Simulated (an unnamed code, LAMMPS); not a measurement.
# Water on graphene, from a frame at 300 K (101 atoms): geometry optimisation, part 2 of 2

How does water on graphene, from a frame at 300 K (101 atoms) relax, and what do bonds, charges and levels look like afterwards?

unnamed code; Kohn-Sham DFT, PBE+D3(BJ), PAW (set soft_2), plane waves.

The cell: 32 C, 23 O and 46 H. The network of contacts between molecules at the start is that of the classical potential that made the cell.

So far. Step 4 (Relaxation): The relaxation changed the energy by -49.0 meV/atom, and atoms moved by 0.85 Å r.m.s., 2.3 Å at most.

### Step 6. Single point at the relaxed geometry

One more single point at the end of the walk gives the fuller output and checks the residual forces.

input.yaml

```yaml
crystal:
  lattice:
    - [9.84, 0.0, 0.0]
    - [0.0, 8.52169, 0.0]
    - [0.0, 0.0, 19.92991]
  atoms:
    - { symbol: C, position: [0.00393, 0.01127, 0.00732] }
    - { symbol: C, position: [0.1289, 0.09463, 0.00731] }
    - { symbol: C, position: [0.12895, 0.26124, 0.00714] }
    - { symbol: C, position: [0.00395, 0.3446, 0.00691] }
    - { symbol: C, position: [0.00407, 0.51124, 0.00683] }
    - { symbol: C, position: [0.129, 0.59466, 0.00716] }
    - { symbol: C, position: [0.12895, 0.76125, 0.00744] }
    - { symbol: C, position: [0.00403, 0.84472, 0.00737] }
    - { symbol: C, position: [0.25382, 0.01117, 0.00752] }
    - { symbol: C, position: [0.37892, 0.09461, 0.00739] }
    - { symbol: C, position: [0.37893, 0.26143, 0.00712] }
    - { symbol: C, position: [0.2539, 0.34474, 0.0071] }
    - { symbol: C, position: [0.25394, 0.51133, 0.00731] }
    - { symbol: C, position: [0.37891, 0.59465, 0.00788] }
    - { symbol: C, position: [0.37896, 0.76123, 0.00814] }
    - { symbol: C, position: [0.25394, 0.84457, 0.00781] }
    - { symbol: C, position: [0.50408, 0.01115, 0.00804] }
    - { symbol: C, position: [0.62913, 0.09459, 0.00792] }
    - { symbol: C, position: [0.62902, 0.26121, 0.00757] }
    - { symbol: C, position: [0.50401, 0.3447, 0.00749] }
    - { symbol: C, position: [0.50388, 0.51131, 0.00789] }
    - { symbol: C, position: [0.6289, 0.59471, 0.0079] }
    - { symbol: C, position: [0.62899, 0.76135, 0.00821] }
    - { symbol: C, position: [0.50396, 0.8445, 0.00836] }
    - { symbol: C, position: [0.75412, 0.0113, 0.00779] }
    - { symbol: C, position: [0.87903, 0.09459, 0.00723] }
    - { symbol: C, position: [0.87903, 0.26112, 0.00689] }
    - { symbol: C, position: [0.75407, 0.34443, 0.00711] }
    - { symbol: C, position: [0.75401, 0.51122, 0.0071] }
    - { symbol: C, position: [0.87915, 0.59475, 0.0068] }
    - { symbol: C, position: [0.87906, 0.76136, 0.00732] }
    - { symbol: C, position: [0.75403, 0.8447, 0.00786] }
    - { symbol: O, position: [0.00148, 0.32492, 0.4693] }
    - { symbol: H, position: [0.06357, 0.23501, 0.46554] }
    - { symbol: H, position: [0.90935, 0.28245, 0.47676] }
    - { symbol: O, position: [0.70201, 0.86423, 0.30538] }
    - { symbol: H, position: [0.66727, 0.75581, 0.29812] }
    - { symbol: H, position: [0.69677, 0.88695, 0.35532] }
    - { symbol: O, position: [0.9498, 0.73138, 0.30477] }
    - { symbol: H, position: [0.98254, 0.71291, 0.25826] }
    - { symbol: H, position: [0.85901, 0.78413, 0.30116] }
    - { symbol: O, position: [0.3933, 0.25271, 0.36774] }
    - { symbol: H, position: [0.33494, 0.18656, 0.397] }
    - { symbol: H, position: [0.44253, 0.18392, 0.33546] }
    - { symbol: O, position: [0.7263, 0.24807, 0.47616] }
    - { symbol: H, position: [0.68199, 0.33139, 0.44769] }
    - { symbol: H, position: [0.69215, 0.26673, 0.5211] }
    - { symbol: O, position: [0.45389, 0.69788, 0.1962] }
    - { symbol: H, position: [0.40873, 0.74235, 0.23636] }
    - { symbol: H, position: [0.38821, 0.61772, 0.18066] }
    - { symbol: O, position: [0.1214, 0.96627, 0.3225] }
    - { symbol: H, position: [0.12365, 0.00179, 0.27462] }
    - { symbol: H, position: [0.05202, 0.87995, 0.3222] }
    - { symbol: O, position: [0.12429, 0.01039, 0.18818] }
    - { symbol: H, position: [0.2124, 0.0606, 0.17724] }
    - { symbol: H, position: [0.05025, 0.08675, 0.17575] }
    - { symbol: O, position: [0.64105, 0.56054, 0.2722] }
    - { symbol: H, position: [0.56644, 0.5992, 0.24152] }
    - { symbol: H, position: [0.71606, 0.53543, 0.24117] }
    - { symbol: O, position: [0.83258, 0.51195, 0.16701] }
    - { symbol: H, position: [0.77706, 0.53122, 0.12751] }
    - { symbol: H, position: [0.90684, 0.59086, 0.1645] }
    - { symbol: O, position: [0.97531, 0.42919, 0.34598] }
    - { symbol: H, position: [0.95091, 0.54141, 0.34033] }
    - { symbol: H, position: [0.98439, 0.40357, 0.39538] }
    - { symbol: O, position: [0.05259, 0.69913, 0.17661] }
    - { symbol: H, position: [0.08632, 0.80851, 0.1716] }
    - { symbol: H, position: [0.12847, 0.62554, 0.16844] }
    - { symbol: O, position: [0.69544, 0.93051, 0.43372] }
    - { symbol: H, position: [0.69181, 0.04029, 0.44876] }
    - { symbol: H, position: [0.60681, 0.87929, 0.44454] }
    - { symbol: O, position: [0.37012, 0.15978, 0.16654] }
    - { symbol: H, position: [0.4127, 0.11773, 0.12639] }
    - { symbol: H, position: [0.43788, 0.14207, 0.20322] }
    - { symbol: O, position: [0.54476, 0.11494, 0.27021] }
    - { symbol: H, position: [0.62608, 0.1822, 0.27448] }
    - { symbol: H, position: [0.58556, 0.00907, 0.27773] }
    - { symbol: O, position: [0.23472, 0.46698, 0.30768] }
    [... 17 atom lines left out ...]
    - { symbol: O, position: [0.25571, 0.47337, 0.17548] }
    - { symbol: H, position: [0.24658, 0.4594, 0.2254] }
    - { symbol: H, position: [0.28954, 0.37132, 0.15992] }
    - { symbol: O, position: [0.20123, 0.09085, 0.43734] }
    - { symbol: H, position: [0.23136, 0.00318, 0.46471] }
    - { symbol: H, position: [0.16402, 0.04288, 0.39513] }
kpoints:
  mp_grid: { grid: [2, 2, 1] }
hamiltonian:
  xc: pbe
  dispersion: d3bj
scf:
  occupations: { method: fermi_dirac, width: 0.05 }
output:
  forces: true
  populations: true
  dos:
    method: { smearing: { sigma: 0.08 } }
    de: 0.1
    projected:
      site_lists:
        C: [C]
        H: [H]
        O: [O]
        solid: [0, 1, 2, 3, 4, 5, 6, 7, 8, 9, 10, 11, 12, 13, 14, 15, 16, 17, 18, 19, 20, 21, 22, 23, 24, 25, 26, 27, 28, 29, 30, 31]
        liquid: [32, 33, 34, 35, 36, 37, 38, 39, 40, 41, 42, 43, 44, 45, 46, 47, 48, 49, 50, 51, 52, 53, 54, 55, 56, 57, 58, 59, 60, 61, 62, 63, 64, 65, 66, 67, 68, 69, 70, 71, 72, 73, 74, 75, 76, 77, 78, 79, 80, 81, 82, 83, 84, 85, 86, 87, 88, 89, 90, 91, 92, 93, 94, 95, 96, 97, 98, 99, 100]
  eigenvalues: true
  write_density: true
  write_potential: true
  volumetric_format: npy
```

Started as:

```bash
$ dft run input.yaml --threads 4 --pin off --max-ram 8192MiB --backend cpu --events-out ev --progress --plain --runs-dir out
```

Wall time 70 s (4 threads of Arm Neoverse V2, shared host); peak memory 7 GiB; 4.5 min of CPU time.

The program notes that the exchange-correlation potential is rough where the density is thin.

Numbers from this run:

```yaml
free_energy: -21829.0254 eV
free_energy_per_atom: -216.1290 eV/atom
scf_cycles: 9
r_m_s_force_component: 0.00588 eV/Å
longest_force: 0.03464 eV/Å
fermi_energy: -0.8135 eV
spilling_of_the_projection: 0.01061
```

Löwdin charges by element (they lack the spilled electrons, 0.033 e an atom on average):

```tsv
element	coordination	atoms	mean charge (e)	spread	least	most
C	all	32	0.0414	0.0078	0.0186	0.0566
H	all	46	0.387	0.0116	0.369	0.427
O	all	23	-0.688	0.014	-0.718	-0.667
```

By region:

```tsv
region	atoms	mean length of the force (eV/Å)
solid	32	0.003
liquid	69	0.009
```

Density of states as counts of states in windows of 1 eV (from the Fermi level), total and the larger projections:

```tsv
from (eV)	to (eV)	total	liquid	O p	solid	C p	H s
-10	-9	17.7	10.7	7.6	6.8	5.6	3.2
-9	-8	36.7	32.2	22.8	4.0	3.5	9.4
-8	-7	16.2	2.4	1.7	13.6	12.3	0.7
-7	-6	25.3	10.6	8.1	14.5	14.1	1.3
-6	-5	27.3	16.7	13.6	10.3	10.0	1.4
-5	-4	27.1	17.6	15.3	9.3	9.1	0.7
-4	-3	35.7	27.7	27.5	7.7	7.7	0.1
-3	-2	26.0	18.4	18.3	7.3	7.3	0.1
-2	-1	3.0	0.0	0.0	3.0	3.0	0.0
-1	0	1.1	0.0	0.0	1.1	1.1	0.0
0	1	1.9	0.0	0.0	1.9	1.9	0.0
1	2	4.6	0.0	0.0	4.4	4.4	0.0
2	3	7.0	0.4	0.0	6.3	6.3	0.3
3	4	10.1	3.8	0.3	3.4	3.4	2.7
4	5	12.2	4.2	0.4	2.0	2.0	3.0
```

The curve was stored every 0.10 eV, coarse against its broadening of 0.08 eV, so these counts are rough.

Between -22 and -10 eV lie 96 more states.

The levels nearest the highest filled one (over half full), pooled over k-points and spins:

```tsv
level less the highest filled one (eV)	occupation
-1.14	2
-1.12	2
-0.416	2
-0.402	2
-0.0157	2
0	2
1.22	0
1.24	0
1.56	0
1.57	0
2.13	0
2.16	0
```

Planar average of the electrostatic potential energy along the normal, with the Fermi level as zero, after a running mean with a triangular window 4 Å wide at its base:

```tsv
height (Å)	potential energy (eV)
0.0	-8.99
0.6	-7.83
1.2	-3.97
1.6	-1.11
2.2	1.43
2.8	1.60
3.4	0.96
4.0	0.79
4.6	0.71
5.0	0.51
5.6	0.14
6.2	-0.16
6.8	0.10
7.4	0.64
8.0	1.13
8.4	1.46
9.0	1.87
9.6	2.56
10.2	3.38
10.8	4.02
11.4	4.38
11.8	4.47
12.4	4.48
13.0	4.46
13.6	4.44
14.2	4.42
14.8	4.40
15.2	4.38
15.8	4.36
16.4	4.33
17.0	4.28
17.6	3.98
18.2	2.27
18.6	-0.50
19.2	-4.83
19.8	-8.51
```

Valence density in the ca plane at fractional y = 0.095, with atoms of C and H and O within 0.2 Å of it. It is the smooth field of the valence electrons, not physical close to the nuclei.

Ten steps, logarithmic in the rise over the least value, from '0' (0.0 e/Å³) to '9' (6.2 e/Å³), each cell a mean:
```
65421002343210000000000000000000000000000000
76531012454210001110000000000000000000000000
77531012444321112331000000000000000000000000
76531001333211134552100000000000000000000000
66421000111101134542100000000000000000000000
55421000000000123321000111110000000000000000
65421000000000111110001233210000000000000000
76531000000001221100001233210000000000000000
77531000000013443210000122100000000000000000
76531000000135786310000000000000000000000000
66421000000147998420000000000000000000000000
55421001111246897421000000000000000000000000
65421123333334554321100000000000000000000000
76531245555432222111110000000000000000000000
77531246776421000011111000000000000000000000
76531124676410000001111111000000000000000000
66421012454210000000113343100000000000000000
55421001233210000000125776410000000000000000
65421001245310000001136998520000000000000000
76531001355431111111247998520000000000000000
77531001356532112222235676310000000000000000
76531001356532112222112333100000000000000000
66421001366421011111000111000000000000000000
55421001244210000000000000000000000000000000
```
Columns run along c (16.0 Å, from fractional 0.00 to 0.80 of the cell), rows up along a (9.8 Å). Atoms in or near the plane, at fractional coordinates: C at (0.01, 0.13), C at (0.01, 0.38), C at (0.01, 0.63), C at (0.01, 0.88), H at (0.18, 0.05), H at (0.13, 0.41), O at (0.27, 0.54), H at (0.32, 0.83), O at (0.44, 0.20).

Electrostatic potential energy in the ca plane at fractional y = 0.095, with atoms of C and H and O within 0.2 Å of it. With pseudopotentials it is smooth inside the atoms' cores, unlike the true potential.

Ten even steps from '0' (-35 eV) to '9' (4 eV), each cell a mean:
```
66899999999999999999999999999999999999999999
12799999999999999999999999999999999999999999
00489999999999999878999999999999999999999999
01699999999999998227999999999999999999999999
46899999999999998448999999999999999999999999
66899999999999999889999999999999999999999999
56899999999999999999999988999999999999999999
12699999999999999999999978999999999999999999
00489999999999888999999999999999999999999999
00589999999997215999999999999999999999999999
56899999999994002899999999999999999999999999
56899999999996004999999999999999999999999999
66899888888789879999999999999999999999999999
12689842677689999999999999999999999999999999
00489853425899999999999999999999999999999999
01589988647999999999999999999999999999999999
46899999989999999999999999999999999999999999
66899999988999999999998536899999999999999999
56899999844899999999985001799999999999999999
12699999866899999999874001899999999999999999
00489999986899999999987557999999999999999999
00699999865899999999999999999999999999999999
56899999711899999999999999999999999999999999
56899999855899999999999999999999999999999999
```
Columns run along c (16.0 Å, from fractional 0.00 to 0.80 of the cell; values clipped at the 3rd and 97th percentile), rows up along a (9.8 Å). Atoms in or near the plane, at fractional coordinates: C at (0.01, 0.13), C at (0.01, 0.38), C at (0.01, 0.63), C at (0.01, 0.88), H at (0.18, 0.05), H at (0.13, 0.41), O at (0.27, 0.54), H at (0.32, 0.83), O at (0.44, 0.20).

Mean Löwdin charges: C +0.04, H +0.39, O -0.69 e (they miss 1.1 % of the electrons, so they add up to more than the cell's charge). The potential slopes across the vacuum by 0.038 eV/Å: the slab bears a dipole, and with periodic images along the normal there is no flat vacuum level to read.

A closer look about C16, picked at random: 10 atoms, nearest first, numbered in the order of the input, with positions taken from that point.

```tsv
atom	x	y	z	distance (Å)	bonds	Löwdin charge (e)
C16	0.00	0.00	0.00	0.00	3	0.04
C9	0.00	1.42	-0.01	1.42	3	0.04
C7	-1.23	-0.71	-0.01	1.42	3	0.04
C15	1.23	-0.71	0.01	1.42	3	0.05
C6	-1.23	-2.13	-0.01	2.46	3	0.05
C8	-2.46	0.00	-0.01	2.46	3	0.05
C14	1.23	-2.13	0.00	2.46	3	0.05
C10	1.23	2.13	-0.01	2.46	3	0.02
C24	2.46	0.00	0.01	2.46	3	0.05
C2	-1.23	2.13	-0.01	2.46	3	0.04
```

The column of bonds counts only the pairs H-O within 1.21 Å, C-C within 1.82 Å; other neighbours, such as metal atoms beside each other in a compound, aren't counted, and periodic images can show an atom twice.

### Step 7. Results

* energy change in the relaxation: -49.01 meV/atom
* r.m.s. displacement: 0.847 Å
* largest displacement: 2.291 Å
* free energy per atom: -216.1290 eV/atom
* r.m.s. force component: 0.00588 eV/Å
* wall time of the 3 DFT runs: 18 min

**Reading.** Relaxation lowers the energy by 49.0 meV/atom and moves atoms by 0.85 Å r.m.s.; the r.m.s. force component goes from 0.47 to 0.0059 eV/Å. By the final cutoffs no bond was broken or made. First to last step the energy falls by 4.950 eV; the largest move, 2.29 Å, is that of H89. The H-O bonds change most in mean length: from 1.000 Å (spread 0.000) to 0.993 Å (spread 0.011). Counting bonds as in the table, all C atoms have 3, all H atoms have 1 and all O atoms have 2 bonded neighbours. The 23 water molecules hold 3.57 hydrogen bonds each to other water on average, with a mean O–O distance of 2.74 Å. No gap is quoted: the bands of a honeycomb sheet meet or nearly meet at one point of the zone, so the spacing of levels depends on whether the mesh holds it and on how the neighbours disturb the sheet.

**Limits.** The network of contacts between molecules at the start is that of the classical potential that made the cell; in DFT atoms moved by 0.85 Å r.m.s. The slab bears a dipole and has periodic images along its normal, so a spurious field crosses the vacuum.

[Logs are printed without paths, hosts, clocks, repeated set-up lines and the standing remarks that a program may print on its own settings, such as how far it seeks lower states.]

[Hosts, paths, dates, database ids (printed as entryN), source tags and the programs' standing remarks are cut or masked in the printed files.]
